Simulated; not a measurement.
# Dielectric response of LiF (001) films, part 4 of 5

Aim: the electronic and static ε of rocksalt LiF (001) from films of several thicknesses in a field.

Plane-wave DFT, PBEsol, built-in PAW (set soft_1); PAW set soft_1 (the session's first sound run).

So far. Step 17 (Response with the atoms relaxed, 10 atoms, units 5): The induced dipole is that of a conductor 9.46 Å thick. Step 18 (Relaxing the film, 16 atoms, units 8): The gap is 6.99 eV, with the valence edge 7.68 eV and the conduction edge 0.70 eV under the upper vacuum level.

**20. The relaxed film, single point, 16 atoms, units 8**

The next thickness, treated alike, so that differences show the interior and the faces cancel.

input.yaml

```yaml
crystal:
  lattice:
    - [2.84964033, 0.0, 0.0]
    - [0.0, 2.84964033, 0.0]
    - [0.0, 0.0, 32.105]
  atoms:
    - { symbol: Li, position: [0.5, 0.5, 0.2840128378] }
    - { symbol: F, position: [0.0, 0.0, 0.2819732562] }
    - { symbol: Li, position: [0.0, 0.0, 0.3443782115] }
    - { symbol: F, position: [0.5, 0.5, 0.3447829884] }
    - { symbol: Li, position: [0.5, 0.5, 0.4068401796] }
    - { symbol: F, position: [0.0, 0.0, 0.4067719184] }
    - { symbol: Li, position: [0.0, 0.0, 0.4689212016] }
    - { symbol: F, position: [0.5, 0.5, 0.4689351022] }
    - { symbol: Li, position: [0.5, 0.5, 0.5310787968] }
    - { symbol: F, position: [0.0, 0.0, 0.5310648986] }
    - { symbol: Li, position: [0.0, 0.0, 0.593159819] }
    - { symbol: F, position: [0.5, 0.5, 0.5932280827] }
    - { symbol: Li, position: [0.5, 0.5, 0.6556217876] }
    - { symbol: F, position: [0.0, 0.0, 0.6552170128] }
    - { symbol: Li, position: [0.0, 0.0, 0.715987162] }
    - { symbol: F, position: [0.5, 0.5, 0.7180267449] }
kpoints:
  mp_grid: { grid: [10, 10, 1] }
hamiltonian:
  xc: pbesol
  pseudopotentials: { kind: paw, paw: { folder: soft_1 }, xc_functional: pbe }
scf:
  occupations: { method: fixed }
  convergence: { dr2_threshold: 1.0e-09 }
efield:
  axis: 3
  dipole_correction: true
  ramp_position: 0.97
  ramp_width: 0.06
output:
  eigenvalues: true
  dos: { projected: true, e_range: [-7, 7] }
  write_potential: true
  write_density: true
  volumetric_format: npy
checkpoint:
  write: end8.run
  compress: false
  write_wavefunctions: false
```

Run with:

```
$ dft run input.yaml --threads 4 --pin off --max-ram 8192MiB --backend cpu --events-out ev --progress --plain --runs-dir out
```

Numbers of over 12 decimals in the logs are rounded to 6 here.

Log:

```text
[...]
Crystal: 16 atoms, lattice volume = 260.707 Å³
Basis set: ecut = 420 eV, 5135 PW (Γ)
Bands: 56, of which v1, the nominal top of the filled ones, is band 40 counted from 1 (39 counted from 0)
Symmetry: 8 space group operations
k-points: 21 of 100
[...]
k-point 1: bands = [... 36 lower, -3.5137, -3.4827, -3.4511, -3.4308, 3.8192, 3.8316, 4.6930, 5.3336, ... 12 higher]
  k-point 2: bands = [... 36 lower, -3.5403, -3.5403, -3.4217, -3.4127, 4.3411, 4.3521, 5.2420, 5.8765, ... 12 higher]
  k-point 20: bands = [... 36 lower, -4.3291, -4.3291, -3.7454, -3.7454, 11.1403, 11.1403, 11.1794, 11.1794, ... 12 higher]
[key lines of the parts left out:]
SCF converged after 10 iterations
Free energy (F): -8052.117126 eV
Fermi energy:    -3.346748 eV
Dipole field:    D = -0.000000 V/Å  (p = -0.000000 e·Å, saw-weighted, corrected)
Work function:   Φ+ = 7.6833 eV   Φ− = 7.6834 eV
```

Wall time 9.6 s (4 threads of Arm Neoverse V2, shared host); peak memory 0.77 GiB.

Running mean over 2.015 Å of the planar mean; the ramp of the sawtooth is left out. The electron's electrostatic potential energy less the highest filled level by z:

```tsv
z (Å)	electron's electrostatic potential energy less the highest filled level (eV)
4	7.68
5	7.68
6	7.68
7	7.59
8	4.65
9	0.733
10	0.301
11	0.448
12	0.382
13	0.505
14	0.374
15	0.495
16	0.376
17	0.496
18	0.373
19	0.504
20	0.384
21	0.455
22	0.284
23	0.670
24	3.93
25	7.55
26	7.68
27	7.68
28	7.68
```

The gap is 6.99 eV, with the valence edge 7.68 eV and the conduction edge 0.70 eV under the upper vacuum level.

**21. Single point, 16 atoms, units 8, field 0.05 V/Å**

Changes to input.yaml since step 20:

```diff
@@ -29,3 +29,3 @@
   occupations: { method: fixed }
-  convergence: { dr2_threshold: 1.0e-09 }
+  convergence: { dr2_threshold: 1.0e-10 }
 efield:
@@ -35,5 +35,4 @@
   ramp_width: 0.06
+  amplitude: 0.05
 output:
-  eigenvalues: true
-  dos: { projected: true, e_range: [-7, 7] }
   write_potential: true
@@ -41,5 +40 @@
   volumetric_format: npy
-checkpoint:
-  write: end8.run
-  compress: false
-  write_wavefunctions: false
```

Log:

```text
[...]
Crystal: 16 atoms, lattice volume = 260.707 Å³
Basis set: ecut = 420 eV, 5135 PW (Γ)
Bands: 56, of which v1, the nominal top of the filled ones, is band 40 counted from 1 (39 counted from 0)
Symmetry: 8 space group operations
k-points: 21 of 100
[...]
k-point 0: bands = [... 36 lower, -3.5187, -3.4847, -3.3113, -3.3113, 3.3845, 3.9019, 4.3566, 5.2470, ... 12 higher]
  k-point 1: bands = [... 36 lower, -3.5125, -3.4947, -3.3889, -3.2990, 3.5632, 4.0804, 4.5406, 5.4317, ... 12 higher]
  k-point 2: bands = [... 36 lower, -3.5707, -3.5023, -3.4470, -3.2667, 4.0864, 4.6002, 5.0875, 5.9755, ... 12 higher]
  k-point 20: bands = [... 36 lower, -4.3004, -4.2934, -3.9125, -3.5783, 10.9284, 11.0532, 11.0532, 11.1996, ... 12 higher]
[key lines of the parts left out:]
SCF converged after 12 iterations
Free energy (F): -8052.117611 eV
Fermi energy:    -3.179387 eV
Dipole field:    D = 0.013454 V/Å  (p = 0.019384 e·Å, saw-weighted, corrected)
```

Wall time 9.7 s (4 threads); peak memory 0.75 GiB.

The dipole is 0.0194 e·Å, and the gap on the mesh 6.564 eV.

**22. Single point, 16 atoms, units 8, field -0.05 V/Å**

Changes to input.yaml since step 21:

```diff
@@ -35,3 +35,3 @@
   ramp_width: 0.06
-  amplitude: 0.05
+  amplitude: -0.05
 output:
```

Log:

```text
[...]
Crystal: 16 atoms, lattice volume = 260.707 Å³
Basis set: ecut = 420 eV, 5135 PW (Γ)
Bands: 56, of which v1, the nominal top of the filled ones, is band 40 counted from 1 (39 counted from 0)
Symmetry: 8 space group operations
k-points: 21 of 100
[...]
k-point 0: bands = [... 36 lower, -3.5187, -3.4847, -3.3113, -3.3113, 3.3845, 3.9019, 4.3566, 5.2470, ... 12 higher]
  k-point 1: bands = [... 36 lower, -3.5125, -3.4947, -3.3889, -3.2990, 3.5632, 4.0804, 4.5406, 5.4317, ... 12 higher]
  k-point 2: bands = [... 36 lower, -3.5707, -3.5023, -3.4470, -3.2667, 4.0864, 4.6002, 5.0875, 5.9755, ... 12 higher]
  k-point 20: bands = [... 36 lower, -4.3004, -4.2934, -3.9125, -3.5783, 10.9284, 11.0532, 11.0532, 11.1996, ... 12 higher]
[key lines of the parts left out:]
SCF converged after 12 iterations
Free energy (F): -8052.117611 eV
Fermi energy:    -3.179390 eV
Dipole field:    D = -0.013454 V/Å  (p = -0.019384 e·Å, saw-weighted, corrected)
```

Run time: 9.7 s. Hardware: 4 threads; peak memory 0.75 GiB.

The dipole is -0.0194 e·Å, and the gap on the mesh 6.564 eV.

**23. Response with the atoms held, 16 atoms, units 8**

This step: plane-wave DFT, PBEsol, built-in PAW (set soft_1); response to a field along the normal, atoms held; PAW set soft_1.

Local field over the applied field, running mean. From the potentials at -0.05 and 0.05 V/Å; running mean over 2.015 Å, taken twice. Table of local field over applied field by z:

```tsv
z (Å)	local field over applied field
5	0.999
6	0.987
7	0.905
8	0.700
9	0.512
10	0.466
11	0.477
12	0.481
13	0.480
14	0.480
15	0.480
16	0.480
17	0.480
18	0.480
19	0.480
20	0.481
21	0.478
22	0.467
23	0.501
24	0.675
25	0.889
26	0.983
27	0.998
```

The induced dipole is that of a conductor 8.64 Å thick.

**24. Field on, atoms free, 16 atoms, units 8, field 0.05 V/Å**

This step: plane-wave DFT, PBEsol, built-in PAW (set soft_1); PAW set soft_1.

The same pair of relaxations in the field for this thickness.

Changes to input.yaml since step 22:

```diff
@@ -35,3 +35,6 @@
   ramp_width: 0.06
-  amplitude: -0.05
+  amplitude: 0.05
+relax:
+  f_tol: 0.0006
+  max_steps: 70
 output:
```

Log:

```text
[...]
Crystal: 16 atoms, lattice volume = 260.707 Å³
Basis set: ecut = 420 eV, 5135 PW (Γ), exchange–correlation on 40×40×432 points (8 copies of the dense FFT grid, shifted against one another)
Bands: 56, of which v1, the nominal top of the filled ones, is band 40 counted from 1 (39 counted from 0)
Symmetry: 8 space group operations
k-points: 21 of 100
[...]
- { symbol: Li, position: [0, 0.0, 0.468975] }
    - { symbol: F, position: [0.5, 0.5, 0.468889] }
    - { symbol: Li, position: [0.5, 0.5, 0.531131] }
    - { symbol: F, position: [0, 0.0, 0.531014] }
    - { symbol: Li, position: [0, 0.0, 0.593209] }
    - { symbol: F, position: [0.5, 0.5, 0.593178] }
    - { symbol: Li, position: [0.5, 0.5, 0.655664] }
    - { symbol: F, position: [0, 0.0, 0.655173] }
    - { symbol: Li, position: [0, 0.0, 0.716053] }
    - { symbol: F, position: [0.5, 0.5, 0.717956] }
[key lines of the parts left out:]
SCF converged after 5 iterations
Free energy (F): -8052.117619 eV
Fermi energy:    -3.310723 eV
Dipole field:    D = 0.022998 V/Å  (p = 0.033135 e·Å, saw-weighted, corrected)
```

Wall time 21 s (4 threads); peak memory 0.69 GiB; 81 s of CPU time.

The relaxation took 4 steps and lowered the energy by 3.4e-4 eV; the largest force on the free atoms ends at 4.4e-4 eV/Å.

The dipole is 0.0331 e·Å, and the gap on the mesh 6.846 eV.

**25. Relaxing in the field, 16 atoms, units 8, field -0.05 V/Å**

The opposite sign, again from the field-free geometry; the difference of the two cancels what relaxes without a field.

Changes to input.yaml since step 24:

```diff
@@ -35,3 +35,3 @@
   ramp_width: 0.06
-  amplitude: 0.05
+  amplitude: -0.05
 relax:
```

Log:

```text
[...]
Crystal: 16 atoms, lattice volume = 260.707 Å³
Basis set: ecut = 420 eV, 5135 PW (Γ), exchange–correlation on 40×40×432 points (8 copies of the dense FFT grid, shifted against one another)
Bands: 56, of which v1, the nominal top of the filled ones, is band 40 counted from 1 (39 counted from 0)
Symmetry: 8 space group operations
k-points: 21 of 100
[...]
- { symbol: Li, position: [0, 0.0, 0.468869] }
    - { symbol: F, position: [0.5, 0.5, 0.468986] }
    - { symbol: Li, position: [0.5, 0.5, 0.531025] }
    - { symbol: F, position: [0, 0.0, 0.531111] }
    - { symbol: Li, position: [0, 0.0, 0.593101] }
    - { symbol: F, position: [0.5, 0.5, 0.593276] }
    - { symbol: Li, position: [0.5, 0.5, 0.655565] }
    - { symbol: F, position: [0, 0.0, 0.655261] }
    - { symbol: Li, position: [0, 0.0, 0.715935] }
    - { symbol: F, position: [0.5, 0.5, 0.718102] }
[key lines of the parts left out:]
SCF converged after 5 iterations
Free energy (F): -8052.117619 eV
Fermi energy:    -3.310724 eV
Dipole field:    D = -0.022998 V/Å  (p = -0.033135 e·Å, saw-weighted, corrected)
```

Wall time 21 s (4 threads); peak memory 0.69 GiB; 82 s of CPU time.

The relaxation took 4 steps and lowered the energy by 3.4e-4 eV; the largest force on the free atoms ends at 4.4e-4 eV/Å.

The dipole is -0.0331 e·Å, and the gap on the mesh 6.846 eV.

**26. Response with the atoms relaxed, 16 atoms, units 8**

This step: plane-wave DFT, PBEsol, built-in PAW (set soft_1); response to a field along the normal, atoms relaxed; PAW set soft_1.

Local field over the applied field, running mean. From the potentials at -0.05 and 0.05 V/Å; running mean over 2.015 Å, taken twice. Local field over applied field against z:

```tsv
z (Å)	local field over applied field
4.5	1.000
5.0	0.999
5.5	0.996
6.0	0.985
6.5	0.928
7.0	0.811
7.5	0.680
8.0	0.493
8.5	0.318
9.0	0.211
9.5	0.0926
10.0	0.0592
10.5	0.0720
11.0	0.0794
11.5	0.115
12.0	0.126
12.5	0.121
13.0	0.117
13.5	0.111
14.0	0.111
14.5	0.112
15.0	0.114
15.5	0.115
16.0	0.115
16.5	0.115
17.0	0.114
17.5	0.112
18.0	0.111
18.5	0.111
19.0	0.116
19.5	0.121
20.0	0.125
20.5	0.122
21.0	0.0860
21.5	0.0714
22.0	0.0637
22.5	0.0744
23.0	0.185
23.5	0.297
24.0	0.448
24.5	0.648
25.0	0.786
25.5	0.905
26.0	0.980
26.5	0.995
27.0	0.999
27.5	1.000
```

The induced dipole is that of a conductor 14.77 Å thick.

**27. Electronic ε from the series**

This step: plane-wave DFT, PBEsol, built-in PAW (set soft_1); permittivity from the thickness series, atoms held; PAW set soft_1.

Each added layer adds t(1 − 1/ε) to the dipole term, so the slope against thickness gives ε without a choice of where the film ends.

This step gave:

| Quantity | Value |
| --- | --- |
| slope | 0.5194 |
| intercept of the fit | 1.367 Å |
| ε of the interior | 2.081 |

Equivalent conductor thickness against distance between the outer atoms:

```tsv
distance between the outer atoms (Å)	equivalent conductor thickness (Å)
4.02	3.46
8.02	5.53
14.00	8.64
```

By hand, from the thinnest and the thickest film: slope = (8.639 − 3.458) / (13.999 − 4.024) = 0.519, so ε = 1/(1 − 0.519) = 2.08.

**28. Static ε from the series**

This step: plane-wave DFT, PBEsol, built-in PAW (set soft_1); permittivity from the thickness series, atoms relaxed; PAW set soft_1.

The same fit for the relaxed films. The nearer its slope lies to 1, the more ε hangs on small errors.

Numbers from this step:

```yaml
slope: 0.8839
intercept_of_the_fit: 2.389 Å
eps_of_the_interior: 8.611
```

Table of equivalent conductor thickness by distance between the outer atoms:

```tsv
distance between the outer atoms (Å)	equivalent conductor thickness (Å)
4.02	5.95
8.02	9.46
14.00	14.8
```

By hand, from the thinnest and the thickest film: slope = (14.767 − 5.952) / (14.000 − 4.024) = 0.884, so ε = 1/(1 − 0.884) = 8.59. One nm of such a film has the capacitance of 3.9/8.59 = 0.45 nm of SiO₂ (its equivalent oxide thickness).

(Continued in part 5 of 5.)

[Logs are printed without paths, hosts, clocks, repeated set-up lines and the standing remarks that a program may print on its own settings, such as how far it seeks lower states.]

[Hosts, paths, dates, database ids (printed as entryN), source tags and the programs' standing remarks are cut or masked in the printed files.]

[Maps of the electrostatic potential energy from the program leave out the sawtooth potential of an applied field or a dipole correction, so their vacuum need not be flat; planar profiles and work functions include it.]
